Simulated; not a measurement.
# ZrSe2 (1T monolayer): band gap by G0W0 on LDA, part 2 of 2

Wanted: the fundamental gap of ZrSe2 (1T monolayer) with a many-body correction, and what it costs.

LDA, then G0W0 on it, plane waves, PAW. Known limits of the many-body steps: not at the basis limit; coarse mesh for a sheet; no spin-orbit coupling.

So far. Step 3 (The LDA band structure): The gap is indirect, with the least direct gap 0.71 eV higher.

### Step 4. G0W0 on the 6×6×1 mesh

Now the one-shot GW correction: screening in the RPA, then the self-energy of the levels asked for.

This step: G0W0 on LDA, plane waves, PAW.

Input file input.yaml:

```yaml
crystal:
  lattice:
    - [3.7181811672, 0.0, 0.0]
    - [-1.8590905836, 3.2200393467, 0.0]
    - [0.0, 0.0, 29.4]
  atoms:
    - { symbol: Zr, position: [0.0, 0.0, 0.5] }
    - { symbol: Se, position: [0.3333333333, 0.6666666667, 0.5531120777] }
    - { symbol: Se, position: [0.6666666667, 0.3333333333, 0.4468879223] }
  periodic: [true, true, false]
kpoints:
  mp_grid: { grid: [6, 6, 1] }
hamiltonian:
  xc: lda
scf:
  occupations: { method: fixed }
  convergence: { dr2_threshold: 1.0e-10 }
gw:
  n_empty_bands: 418
  ecut_chi: 65.0
  qp_bands: [v2, c2]
  qp_kpoints: band_edges
  screening: { model: contour_deformation }
```

Command:

```
$ dft run input.yaml --threads 4 --pin off --max-ram 17510MiB --backend cpu --events-out ev --progress --plain --runs-dir out
```

Numbers of over 12 decimals in the logs are rounded to 6 here.

Log:

```text
[...]
Crystal: 3 atoms, lattice volume = 351.997 Å³
Basis set: ecut = 420 eV, 6879 PW (Γ)
Bands: 27, of which v1, the nominal top of the filled ones, is band 22 counted from 1 (21 counted from 0)
Symmetry: 12 space group operations
[...]
k-points: 7 of 36
[...]
SCF iter   1: F=—  HF=-14847.831509 eV  |F-HF|=—  |Δ(HF+E_count)|=         —  Δρ=2.12e-3  dr2=5.73e-3  ethr=1.77e-3  ⟨swp⟩=6.0  Hψ=778  notcnv=0  defer=20
[...]
SCF iter  10: F=-14847.827577 eV  HF=-14847.827577 eV  |F-HF|=9.09e-12  |Δ(HF+E_count)|=  1.96e-10  Δρ=7.22e-8  dr2=2.43e-11  ethr=1.00e-12  ⟨swp⟩=15.3  Hψ=935  notcnv=0
SCF 1 converged in 10 iterations: F = -14847.827577 eV  dr2 = 2.43e-11
[...]
G₀W₀ screening: q 1/7
[... further progress lines ...]
SCF converged after 10 iterations
Free energy (F): -14847.827577 eV
[...]
Internal energy: -14847.827577 eV  (E = F + TS)
E sigma→0 (E₀):  -14847.827577 eV
Fermi energy:    -5.680287 eV
[...]
--- Band table (eV; the first three rows and the last of 7) ---
  k-point 0: bands = [... 18 lower, -8.3531, -6.9956, -5.6803, -5.6803, -4.6808, -4.6808, -4.0824, -1.1813, ... 1 higher]
  k-point 1: bands = [... 18 lower, -8.2252, -7.4277, -6.4985, -6.4258, -4.7281, -3.8513, -3.5617, -2.0406, ... 1 higher]
  k-point 2: bands = [... 18 lower, -8.5911, -8.1908, -6.9453, -6.8232, -5.2018, -3.2409, -2.9850, -1.3322, ... 1 higher]
  k-point 6: bands = [... 18 lower, -9.3426, -7.9469, -7.9469, -7.8034, -3.8805, -3.2688, -3.2688, -1.1544, ... 1 higher]
--- G₀W₀: contour deformation, 8 samples at zero and on the imaginary axis and 2 off it, 36 q-points, 418 empty bands' worth ---
  eigenvalues of the whole cell's RPA ε∞ on this k-mesh (on a slab, of 1 + 4πα/V) = 1.1707, 6.7134, 6.7134; static W/v taken at q = 0 is 0.365886
  bands read: the sum over 440 bands ends inside a degenerate multiplet in 2 slots, whose members it reads at an even weight; the widest, k=0: bands 440 to 441 (counted from 1) at 1/2 each
  gw.qp_kpoints: band_edges: 6 of 7 stored k-points solved, in 1 pass; an edge of the gap read off the rows below is read off those points alone
    valence top: of the k-points left out ik 6 came nearest to being solved in a further pass, in band 22 (counted from 1, as in the quasiparticle table): it holds the edge there only if its correction is more favourable than any solved in that band by at least 2.096 eV; those differ by 0.150 eV
    conduction bottom: of the k-points left out ik 6 came nearest to being solved in a further pass, in band 23 (counted from 1, as in the quasiparticle table): it holds the edge there only if its correction is more favourable than any solved in that band by at least 1.507 eV; those differ by 0.105 eV
    ik  band        ε_KS         Σx   Σc(E_QP)       V_xc       Z   E_QP_lin       E_QP  E_QP is
     0    21     -5.6803   -17.5599     1.3719   -16.1235  0.6881    -5.7449    -5.7447  root
     0    22     -5.6803   -17.5599     1.3719   -16.1235  0.6881    -5.7449    -5.7447  root
     0    23     -4.6808   -10.6853    -4.8467   -16.2990  0.6723    -3.8423    -3.9140  root
     0    24     -4.6808   -10.6853    -4.8467   -16.2990  0.6723    -3.8423    -3.9140  root
     1    21     -6.4985   -16.8496     1.8775   -14.7937  0.6740    -6.6793    -6.6770  root
     1    22     -6.4258   -16.8373     1.1529   -15.6474  0.6786    -6.4629    -6.4628  root
     1    23     -4.7281   -10.4282    -4.5957   -15.7405  0.6732    -3.9544    -4.0116  root
     1    24     -3.8513   -11.2758    -4.8514   -16.8491  0.6584    -3.0676    -3.1295  root
     2    21     -6.9453   -17.1670     2.0484   -14.9476  0.6595    -7.1186    -7.1163  root
     2    22     -6.8232   -17.2705     1.6947   -15.4464  0.6728    -6.9538    -6.9526  root
     2    23     -5.2018   -10.1027    -4.2376   -15.0106  0.6802    -4.4863    -4.5316  root
     2    24     -3.2409   -10.9691    -5.7194   -17.4781  0.6477    -2.3712    -2.4513  root
     3    21     -7.2955   -17.0891     2.2256   -14.6391  0.6556    -7.5243    -7.5198  root
     3    22     -6.7822   -17.5563     1.9270   -15.4556  0.6753    -6.9584    -6.9560  root
     3    23     -5.3870   -10.3113    -4.0423   -15.0156  0.6813    -4.6854    -4.7250  root
     3    24     -3.0488   -11.0932    -6.1638   -18.0979  0.6397    -2.1107    -2.2079  root
     4    21     -7.5643   -16.8887     1.7326   -15.0898  0.6569    -7.6309    -7.6306  root
     4    22     -6.5684   -17.3735     1.9555   -15.2506  0.6714    -6.7378    -6.7358  root
     4    23     -4.3792   -10.2260    -4.9904   -15.9416  0.6626    -3.5950    -3.6541  root
     4    24     -3.9542   -10.5670    -4.4580   -15.6856  0.6647    -3.2493    -3.2935  root
     5    21     -7.8859   -17.1877     2.1670   -14.8853  0.6488    -8.0224    -8.0213  root
     5    22     -7.2658   -17.2840     2.1912   -14.9056  0.6555    -7.4563    -7.4530  root
     5    23     -4.4895   -10.5365    -4.4632   -15.6687  0.6686    -3.7712    -3.8204  root
     5    24     -3.3405   -10.5573    -5.4352   -16.7438  0.6503    -2.5211    -2.5892  root
```

Elapsed: 2.3 min, on 4 threads of Arm Neoverse V1, shared host; peak memory 2.6 GiB; 9 min of CPU time.

This step gave:

| Item | Value |
| --- | --- |
| bands summed | 440 |
| plane waves in the screening matrix | 465 |
| q-points in the mesh | 36 |
| G0W0 gap on the mesh | 1.020 eV |
| k of the valence top | 0, 0, 0 |
| k of the conduction bottom | 0, -0.5, 0 |
| starting gap on the mesh | 0.2933 eV |
| Z at the valence top | 0.6881 |
| Z at the conduction bottom | 0.6813 |
| least direct G0W0 gap on the computed points | 1.831 eV |

The gap on the mesh goes from 0.29 eV to 1.02 eV, a correction of +0.73 eV. Between the two edge states, bare exchange in place of the xc potential would open the gap by 6.14 eV, and correlation takes back 5.41 eV.

Limits: finite bands, cutoff and mesh; coarse mesh for a sheet; no spin-orbit coupling. v1 is the top filled band, c1 the lowest empty one. Levels before and after the correction, in eV, zero at the valence-band top of each column:

```csv
,conduction bottom,valence top
Kohn-Sham,0.29,0.00
G0W0,1.02,0.00
```

```csv
,level,occupation,energy (eV)
Kohn-Sham,Γ v2-v1,2,0.000
Kohn-Sham,Γ c1-c2,0,0.999
Kohn-Sham,(0 -0.5 0) v2,2,-1.615
Kohn-Sham,(0 -0.5 0) v1,2,-1.102
Kohn-Sham,(0 -0.5 0) c1,0,0.293
Kohn-Sham,(0 -0.5 0) c2,0,2.631
G0W0,Γ v2-v1,2,0.000
G0W0,Γ c1-c2,0,1.831
G0W0,(0 -0.5 0) v2,2,-1.775
G0W0,(0 -0.5 0) v1,2,-1.211
G0W0,(0 -0.5 0) c1,0,1.020
G0W0,(0 -0.5 0) c2,0,3.537
```

How the two edges are built up, in eV (the quasiparticle level is the starting level plus Σx plus Σc less Vxc):

```csv
run,edge,start,Σx,Σc,Vxc,Z,QP
G0W0,valence top,-5.68,-17.56,1.37,-16.12,0.69,-5.74
G0W0,conduction bottom,-5.39,-10.31,-4.04,-15.02,0.68,-4.72
```

### Step 5. Spin-orbit coupling

The many-body steps leave out spin-orbit coupling, so its effect is taken from a two-component run, with twice the bands.

This step: DFT, LDA with spin-orbit coupling, plane waves, PAW.

input.yaml, the sections that differ from step 4:

```yaml
kpoints:
  mp_grid: { grid: [6, 6, 1] }
  band_path:
    path: [[0.0, 0.0, 0.0], [0.5, 0.0, 0.0], [0.3333333333, 0.3333333333, 0.0]]
    npoints: 1
scf:
  occupations: { method: fermi_dirac, width: 0.02 }
  n_extra_bands: 10
magnetization:
  noncollinear: true
  spin_orbit: true
output:
  eigenvalues: true
  forces: true
  stress: true
# crystal, hamiltonian: as in step 4
# gw: removed
```

Log:

```text
[...]
non-collinear run that drives no moment, with spin-orbit: no starting moment large enough to seed its density (crystal.atoms[].spin), no starting occupations that ask for one, no magnetisation constraint and no magnetic field, so the semilocal B_xc is pinned to zero
Crystal: 3 atoms, lattice volume = 351.997 Å³
Basis set: ecut = 420 eV, 6879 PW (Γ)
Bands: 54, of which v1, the nominal top of the filled ones, is band 44 counted from 1 (43 counted from 0)
Symmetry: 12 space group operations + 12 with time reversal
[...]
k-points: 7 of 36
Projection manifold: j_resolved (fully-relativistic pseudo-atomic orbitals)
[...]
SCF iter   1: F=—  HF=-14849.575804 eV  |F-HF|=—  |Δ(HF+E_count)|=         —  Δρ=1.82e-2  dr2=1.77e0  dr2_m=0.00e0 (ungated)  ethr=3.10e-3  |M|=0.00e0 ∫|m|=0.00e0 μB  |m|>n=0.0e0 m-floor=0.0e0 τ_xc=0.0e0  β_m=0.30  ⟨swp⟩=14.0  Hψ=1237  notcnv=0
[...]
spin=Noncollinear: Resta preconditioning applied to the charge; magnetization (m_x, m_y, m_z) channels mix plain (no charge-response kernel on spin).
SCF iter   2: F=—  HF=-14849.123859 eV  |F-HF|=—  |Δ(HF+E_count)|=   4.52e-1  Δρ=9.92e-3  dr2=4.78e-1  dr2_m=0.00e0 (ungated)  ethr=3.10e-3  |M|=0.00e0 ∫|m|=0.00e0 μB  |m|>n=0.0e0 m-floor=0.0e0 τ_xc=0.0e0  β_m=0.44  ⟨swp⟩=3.1  Hψ=324  notcnv=0  defer=30
[...]
SCF iter   9: F=-14848.960577 eV  HF=-14848.960577 eV  |F-HF|=1.39e-8  |Δ(HF+E_count)|=   7.26e-8  Δρ=1.76e-6  dr2=2.15e-8  dr2_m=0.00e0 (ungated)  ethr=2.27e-10  |M|=0.00e0 ∫|m|=0.00e0 μB  |m|>n=0.0e0 m-floor=0.0e0 τ_xc=0.0e0  ⟨swp⟩=18.9  Hψ=1172  notcnv=0
SCF 1 converged in 9 iterations: F = -14848.960577 eV  dr2 = 2.15e-8
[...]
SCF converged after 9 iterations
Magnetization: |M| = 0.0000 μB,  M = (+0.0000, +0.0000, +0.0000) μB
Absolute magnetization: 0.0000 μB (∫|m|)
  site 0: m = (+0.0000, +0.0000, +0.0000) μB, |m| = 0.0000 μB  (R = 1.09 Å)
  site 1: m = (+0.0000, +0.0000, +0.0000) μB, |m| = 0.0000 μB  (R = 1.09 Å)
  site 2: m = (+0.0000, +0.0000, +0.0000) μB, |m| = 0.0000 μB  (R = 1.09 Å)
Free energy (F): -14848.960577 eV
[...]
Internal energy: -14848.959987 eV  (E = F + TS)
E sigma→0 (E₀):  -14848.960282 eV
Entropy (-TS):   -0.000589 eV (-0.196 meV/atom)
Fermi energy:    -5.459255 eV
[...]
--- Forces (eV/Å), atoms counted from 1 ---
  atom   1  Zr     0.00000000    -0.00000000     0.00000000
  atom   2  Se     0.00000000     0.00000000     0.01176047
  atom   3  Se    -0.00000000    -0.00000000    -0.01176047
  max |Σ_I F_I| component: 9.25e-18 eV/Å
--- 2D stress c σ (N/m, compression-positive) ---
        0.010579      -0.000000       0.000000
       -0.000000       0.010579       0.000000
        0.000000       0.000000       0.000000
  P = ½ c Tr σ = 0.0106 N/m
--- Band table (eV; the first three rows and the last of 7) ---
  k-point 0: bands = [... 40 lower, -5.8179, -5.8179, -5.5138, -5.5138, -4.6819, -4.6819, -4.6720, -4.6720, ... 6 higher]
  k-point 1: bands = [... 40 lower, -6.5663, -6.5663, -6.3377, -6.3377, -4.7233, -4.7233, -3.8501, -3.8501, ... 6 higher]
  k-point 2: bands = [... 40 lower, -7.0206, -7.0206, -6.7457, -6.7457, -5.1964, -5.1964, -3.2405, -3.2405, ... 6 higher]
  k-point 6: bands = [... 40 lower, -7.9410, -7.9410, -7.7720, -7.7720, -3.8763, -3.8763, -3.3102, -3.3102, ... 6 higher]
```

Run time: 12 s. Hardware: 4 threads; peak memory 1.4 GiB.

This step gave:

| Quantity | Value |
| --- | --- |
| gap | 0.1319 eV |
| valence top at | Γ |
| conduction bottom at | M |
| least direct gap | 0.8319 eV |
| cell height | 29.4 Å |
| thickness between outer atoms | 3.123 Å |
| ionisation potential (top face) | 5.514 eV |
| electron affinity (top face) | 5.382 eV |

The gap stands −0.16 eV against LDA.

With spin-orbit coupling the LDA gap goes from 0.293 eV to 0.132 eV, a change of −0.161 eV, read at the same corners and edge points and on the mesh. Added to the G0W0 gap, 1.020 eV, it gives 0.858 eV.

### Step 6. What came out

* LDA gap: 0.29 eV, indirect
* G0W0 gap on the mesh: 1.02 eV, from k = Γ to k = (0.000, -0.500, 0.000)
* with the spin-orbit change: 0.86 eV
* GW settings: 6×6×1 mesh, 418 empty bands, screening to 65 eV
* known limits: not at the basis limit; coarse mesh for a sheet

In words: The correction moves the gap on the mesh from 0.29 eV to 1.02 eV (+0.73 eV): the valence edge shifts by −0.06 eV and the conduction edge by +0.66 eV on the run's own scale; in a sheet such absolute shifts are far from their band limit. Z is 0.69 and 0.68 at the edges. The GW step took 2.3 min, about 39 times the 3.6 s of the LDA step. The run is at finite bands, cutoff and mesh; with a second rung (194 bands and 36 eV gave 0.93 eV, 440 bands and 65 eV 1.02 eV), a line in one over the bands estimates the limit at 1.09 eV on this mesh. The mesh in the plane is coarse for a sheet; gap and any exciton binding can still move on denser ones.

[Paths, hosts, dates, memory and timing lines, banners, echoed tables and standing remarks are left out of the program output.]

[Logs are printed without paths, hosts, clocks, repeated set-up lines and the standing remarks that a program may print on its own settings, such as how far it seeks lower states.]

[Runs of the session that timed out or met a known fault of the program may be left out.]

[Cells called generated may have been cut or substituted from an entry of the Crystallography Open Database or the Materials Project.]

[Hosts, paths, dates, database ids (printed as entryN), source tags and the programs' standing remarks are cut or masked in the printed files.]
